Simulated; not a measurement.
# Calculated records

```xyz
4
Lattice="1.678 -4.004 0.000 1.678 4.004 0.000 0.000 0.000 3.413" Properties=species:S:1:pos:R:3 pbc="T T T" subject="BeSi (built on the sites of a database entry of BaSi): the cell at rest" method="DFT PBEsol, scalar-relativistic, plane waves, PAW" program="unnamed code" settings_of_one_run="cutoff 420 eV, 12×12×12 k-mesh, Methfessel-Paxton occupations, smearing width 0.15 eV" cost="4 runs, 23 s in all on 8 threads of Arm Neoverse V1, shared host (the runs of this entry)" notes="The structure was built from a prototype and need not be the compound’s stable phase. The starting cell was built on a prototype and not taken from a measurement, so the phase need not exist." space_group_after_relaxation_within_0p01_a="Cmcm" lattice_constant_a="3.355 Å" lattice_constant_b="8.007 Å" lattice_constant_c="3.413 Å" volume_per_atom="11.5 Å³"
Be    1.678   -3.379    0.853
Be    1.678    3.379    2.560
Si    1.678   -1.079    0.853
Si    1.678    1.079    2.560
```

[Logs are printed without paths, hosts, clocks, repeated set-up lines and the standing remarks that a program may print on its own settings, such as how far it seeks lower states.]

[Hosts, paths, dates, database ids (printed as entryN), source tags and the programs' standing remarks are cut or masked in the printed files.]
